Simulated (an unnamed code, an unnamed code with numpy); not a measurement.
# MgSnP2 (invented, CuAu-ordered zincblende type): photoexcited carriers and the lattice, part 2 of 2

What does a dense electron–hole plasma do to the lattice of MgSnP2 (invented, CuAu-ordered zincblende type)? The cell was relaxed beforehand at this level; its volume lies 2.7 % over that of the starting entry.

unnamed code; DFT PBEsol, scalar-relativistic, plane waves, PAW.

So far. Step 3 (Ground state, excited electrons 0 e/cell): At this level the gap is 0.57 eV on the k-mesh of the self-consistent run, which can miss the band edges. The relaxed cell has a = 4.071, c = 5.963 Å (conventional setting).

### Step 5. Self-consistent run, excited carriers

input.yaml

```yaml
crystal:
  lattice:
    - [4.0709169427, 0.0, 0.0]
    - [0.0, 4.0709169427, 0.0]
    - [0.0, 0.0, 5.963172128]
  atoms:
    - { symbol: Mg, position: [0.0, 0.0, 0.0] }
    - { symbol: Sn, position: [0.5, 0.5, 0.5] }
    - { symbol: P, position: [0.0, 0.5, 0.2480076947] }
    - { symbol: P, position: [0.5, 0.0, 0.7519923053] }
kpoints:
  mp_grid: { grid: [8, 8, 6] }
hamiltonian:
  xc: pbesol
scf:
  occupations: { method: fermi_dirac, width: 0.05, conduction_electrons: 0.04 }
  n_extra_bands: 10
output:
  forces: true
  stress: true
  eigenvalues: true
  populations: true
```

On the command line:

```sh
$ dft run input.yaml --threads 4 --pin off --max-ram 8192MiB --backend cpu --events-out ev --progress --plain --runs-dir out
```

Numbers of over 12 decimals in the logs are rounded to 6 here.

The program printed:

```text
[...]
Crystal: 4 atoms, lattice volume = 98.824 Å³
Basis set: ecut = 420 eV, 1923 PW (Γ), exchange–correlation on 60×60×80 points (8 copies of the dense FFT grid, shifted against one another)
Bands: 28, of which v1, the nominal top of the filled ones, is band 17 counted from 1 (16 counted from 0)
Symmetry: 8 space group operations
[...]
k-points: 60 of 384 (time reversal used)
[...]
k-point 2: bands = [... 13 lower, 3.6450, 3.8106, 5.2493, 5.2493, 7.1853, 7.6804, 9.4742, 10.0646, ... 7 higher]
  k-point 59: bands = [... 13 lower, 2.9180, 2.9538, 2.9538, 3.5064, 9.1171, 9.4493, 9.4493, 10.7714, ... 7 higher]
--- Löwdin populations: 4 sites ---
  site symbol       q [e]
     0     Mg      8.6399
     1     Sn     13.4762
     2      P      5.8383
     3      P      5.8383
  spilling = 0.006100 (of n_electrons = 34.000000)
[key lines of the parts left out:]
SCF converged after 9 iterations
Free energy (F): -9342.947378 eV
Fermi energy:    6.198782 (holes 5.671612, electrons 6.725953) eV
P = ⅓ Tr σ = 0.1850 GPa (1.850 kbar)
```

Elapsed: 4.5 s, on 4 threads of Arm Neoverse V2, shared host; peak memory 0.49 GiB.

### Step 6. Phonons, excited electrons 0.04 e/cell

Edit input.yaml of step 5 so:

```diff
@@ -18,5 +18,5 @@
 output:
-  forces: true
-  stress: true
   eigenvalues: true
-  populations: true
+phonons:
+  method: fd
+  supercell: [1, 1, 1]
```

The program printed:

```text
[...]
Crystal: 4 atoms, lattice volume = 98.824 Å³
Basis set: ecut = 420 eV, 1923 PW (Γ), exchange–correlation on 60×60×80 points (8 copies of the dense FFT grid, shifted against one another)
Bands: 28, of which v1, the nominal top of the filled ones, is band 17 counted from 1 (16 counted from 0)
Symmetry: 8 space group operations
k-points: 60 of 384 (time reversal used)
[...]
k-point 2: bands = [... 13 lower, 3.6450, 3.8106, 5.2493, 5.2493, 7.1853, 7.6804, 9.4742, 10.0646, ... 7 higher]
  k-point 59: bands = [... 13 lower, 2.9180, 2.9538, 2.9538, 3.5065, 9.1171, 9.4493, 9.4493, 10.7714, ... 7 higher]
[...]
ASR residual: 1.027e-3 → 0.000e0 eV/Å²; symmetrization residual: 3.105e-4 eV/Å²
  largest component of a force at the reference: 3.6e-3 eV/Å
  ASR residual per site (eV/Å²): 1.03e-3 7.36e-4 1.76e-4 1.76e-4
[...]
[key lines of the parts left out:]
SCF converged after 12 iterations
Free energy (F): -9342.947378 eV
Fermi energy:    6.198796 (holes 5.671635, electrons 6.725958) eV
```

It took 36 s on 4 threads; peak memory 0.79 GiB.

### Step 7. Self-consistent run, excited carriers

input.yaml, the sections that differ from step 6:

```yaml
scf:
  occupations: { method: fermi_dirac, width: 0.05, conduction_electrons: 0.16 }
  n_extra_bands: 10
output:
  forces: true
  stress: true
  eigenvalues: true
  populations: true
# crystal, kpoints, hamiltonian: as in step 6
# phonons: removed
```

The program printed:

```text
[...]
Crystal: 4 atoms, lattice volume = 98.824 Å³
Basis set: ecut = 420 eV, 1923 PW (Γ), exchange–correlation on 60×60×80 points (8 copies of the dense FFT grid, shifted against one another)
Bands: 28, of which v1, the nominal top of the filled ones, is band 17 counted from 1 (16 counted from 0)
Symmetry: 8 space group operations
[...]
k-points: 60 of 384 (time reversal used)
[...]
k-point 2: bands = [... 13 lower, 3.6426, 3.8008, 5.2114, 5.2114, 7.1953, 7.6927, 9.4497, 10.0340, ... 7 higher]
  k-point 59: bands = [... 13 lower, 2.8682, 2.9488, 2.9488, 3.4626, 9.1149, 9.4426, 9.4426, 10.7775, ... 7 higher]
--- Löwdin populations: 4 sites ---
  site symbol       q [e]
     0     Mg      8.6412
     1     Sn     13.5047
     2      P      5.8206
     3      P      5.8206
  spilling = 0.006262 (of n_electrons = 34.000000)
[key lines of the parts left out:]
SCF converged after 9 iterations
Free energy (F): -9342.793455 eV
Fermi energy:    6.228236 (holes 5.493857, electrons 6.962615) eV
P = ⅓ Tr σ = 0.6884 GPa (6.884 kbar)
```

Wall time 4.5 s (4 threads); peak memory 0.49 GiB; 17 s of CPU time.

### Step 8. Phonons, excited electrons 0.16 e/cell

Edit input.yaml of step 7 so:

```diff
@@ -18,5 +18,5 @@
 output:
-  forces: true
-  stress: true
   eigenvalues: true
-  populations: true
+phonons:
+  method: fd
+  supercell: [1, 1, 1]
```

The program printed:

```text
[...]
Crystal: 4 atoms, lattice volume = 98.824 Å³
Basis set: ecut = 420 eV, 1923 PW (Γ), exchange–correlation on 60×60×80 points (8 copies of the dense FFT grid, shifted against one another)
Bands: 28, of which v1, the nominal top of the filled ones, is band 17 counted from 1 (16 counted from 0)
Symmetry: 8 space group operations
k-points: 60 of 384 (time reversal used)
[...]
k-point 2: bands = [... 13 lower, 3.6427, 3.8008, 5.2115, 5.2115, 7.1953, 7.6927, 9.4497, 10.0341, ... 7 higher]
  k-point 59: bands = [... 13 lower, 2.8682, 2.9488, 2.9488, 3.4626, 9.1149, 9.4426, 9.4426, 10.7775, ... 7 higher]
[...]
ASR residual: 2.292e-4 → 0.000e0 eV/Å²; symmetrization residual: 1.015e-4 eV/Å²
  largest component of a force at the reference: 1.1e-2 eV/Å
  ASR residual per site (eV/Å²): 1.99e-4 2.29e-4 1.40e-4 1.40e-4
[...]
[key lines of the parts left out:]
SCF converged after 12 iterations
Free energy (F): -9342.793455 eV
Fermi energy:    6.228256 (holes 5.493880, electrons 6.962633) eV
```

Elapsed: 36 s, on 4 threads; peak memory 0.79 GiB.

### Step 9. Self-consistent run, excited carriers

input.yaml, the sections that differ from step 8:

```yaml
scf:
  occupations: { method: fermi_dirac, width: 0.05, conduction_electrons: 0.4 }
  n_extra_bands: 10
output:
  forces: true
  stress: true
  eigenvalues: true
  populations: true
# crystal, kpoints, hamiltonian: as in step 8
# phonons: removed
```

The program printed:

```text
[...]
Crystal: 4 atoms, lattice volume = 98.824 Å³
Basis set: ecut = 420 eV, 1923 PW (Γ), exchange–correlation on 60×60×80 points (8 copies of the dense FFT grid, shifted against one another)
Bands: 28, of which v1, the nominal top of the filled ones, is band 17 counted from 1 (16 counted from 0)
Symmetry: 8 space group operations
[...]
k-points: 60 of 384 (time reversal used)
[...]
k-point 2: bands = [... 13 lower, 3.6292, 3.7667, 5.1325, 5.1325, 7.2071, 7.7036, 9.3984, 9.9739, ... 7 higher]
  k-point 59: bands = [... 13 lower, 2.7684, 2.9267, 2.9267, 3.3712, 9.1088, 9.4207, 9.4207, 10.7901, ... 7 higher]
--- Löwdin populations: 4 sites ---
  site symbol       q [e]
     0     Mg      8.6416
     1     Sn     13.5639
     2      P      5.7810
     3      P      5.7810
  spilling = 0.006838 (of n_electrons = 34.000000)
[key lines of the parts left out:]
SCF converged after 9 iterations
Free energy (F): -9342.374661 eV
Fermi energy:    6.250019 (holes 5.264105, electrons 7.235933) eV
P = ⅓ Tr σ = 1.4137 GPa (14.137 kbar)
```

It took 4.7 s on 4 threads; peak memory 0.49 GiB; 18 s of CPU time.

### Step 10. Phonons, excited electrons 0.4 e/cell

Edit input.yaml of step 9 so:

```diff
@@ -18,5 +18,5 @@
 output:
-  forces: true
-  stress: true
   eigenvalues: true
-  populations: true
+phonons:
+  method: fd
+  supercell: [1, 1, 1]
```

The program printed:

```text
[...]
Crystal: 4 atoms, lattice volume = 98.824 Å³
Basis set: ecut = 420 eV, 1923 PW (Γ), exchange–correlation on 60×60×80 points (8 copies of the dense FFT grid, shifted against one another)
Bands: 28, of which v1, the nominal top of the filled ones, is band 17 counted from 1 (16 counted from 0)
Symmetry: 8 space group operations
k-points: 60 of 384 (time reversal used)
[...]
k-point 2: bands = [... 13 lower, 3.6292, 3.7667, 5.1325, 5.1325, 7.2072, 7.7036, 9.3984, 9.9739, ... 7 higher]
  k-point 59: bands = [... 13 lower, 2.7684, 2.9267, 2.9267, 3.3712, 9.1088, 9.4207, 9.4207, 10.7901, ... 7 higher]
[...]
ASR residual: 2.332e-4 → 0.000e0 eV/Å²; symmetrization residual: 1.923e-4 eV/Å²
  largest component of a force at the reference: 2.1e-3 eV/Å
  ASR residual per site (eV/Å²): 1.32e-4 2.33e-4 7.88e-5 7.88e-5
[...]
[key lines of the parts left out:]
SCF converged after 12 iterations
Free energy (F): -9342.374661 eV
Fermi energy:    6.250026 (holes 5.264101, electrons 7.235950) eV
```

It took 36 s on 4 threads; peak memory 0.79 GiB.

### Step 11. The series

This step: DFT PBEsol, scalar-relativistic, plane waves, PAW (unnamed code with numpy post-processing).

At the cell of the ground state; adiabatic phonons, no LO-TO term. Series, by row:

```
x electrons a cell held in the conduction bands (e/cell)  carriers (cm^-3)  pressure change (GPa)  gap between the band sets (eV)  Fermi level - valence top (eV)  largest force component (eV/Å)  highest Γ mode (cm⁻¹)  lowest optical Γ mode (cm⁻¹)  lowest mode off Γ (cm⁻¹)
                                                       0                 0                 -0.001                          0.5671                               -                         3.00e-4                  355.3                          84.3                         -
                                                    0.04           4.05e20                  0.183                          0.5802                               -                          0.0036                  353.2                          84.7                         -
                                                    0.16           1.62e21                  0.687                          0.6209                               -                          0.0106                  344.9                          81.8                         -
                                                     0.4           4.05e21                  1.412                          0.6942                               -                          0.0021                  325.9                          67.7                         -
```

The frequency by x electrons a cell held in the conduction bands:

```
x electrons a cell held in the conduction bands (e/cell)  highest Γ mode (cm⁻¹)  lowest optical Γ mode (cm⁻¹)
                                                   0.000                    355                          84.3
                                                   0.040                    353                          84.7
                                                   0.160                    345                          81.8
                                                   0.400                    326                          67.7
```

### Step 12. Summary of results

| Property | Result |
| --- | --- |
| x electrons a cell held in the conduction bands (e/cell), first and last | 0 and 0.4 |
| carriers (cm^-3), first and last | 0 and 4.05e21 |
| pressure change (GPa), first and last | -0.001 and 1.412 |
| gap between the band sets (eV), first and last | 0.5671 and 0.6942 |
| largest force component (eV/Å), first and last | 3.00e-4 and 0.0021 |
| highest Γ mode (cm⁻¹), first and last | 355.3 and 325.9 |
| lowest optical Γ mode (cm⁻¹), first and last | 84.3 and 67.7 |

In words: With 0.4 excited electrons a cell the highest zone-centre frequency falls by 8.3 %. The highest zone-centre frequency goes from 355 to 326 cm⁻¹ at the last point. At the last point the carriers raise the mean pressure on the clamped cell by 1.4 GPa. Frequencies are ranked by size, not followed by pattern, so where modes cross a single mode can soften far more than these figures show. In the members of the series only the zone centre was solved for the phonons. The ions stay at their ground-state places. The gap column is the Kohn–Sham value and leaves out the change in screened exchange among the carriers. Electrons and holes keep separate Fermi levels, as after a light pulse and before recombination. Spin–orbit coupling is left out, which can shift and split bands of the heavier elements. The structure was built on a prototype and is not known to exist; its stability against other structures was not tested.

[Launcher and loader lines and one remark on files are left out of these logs.]

[Logs are printed without paths, hosts, clocks, repeated set-up lines and the standing remarks that a program may print on its own settings, such as how far it seeks lower states.]

[Hosts, paths, dates, database ids (printed as entryN), source tags and the programs' standing remarks are cut or masked in the printed files.]
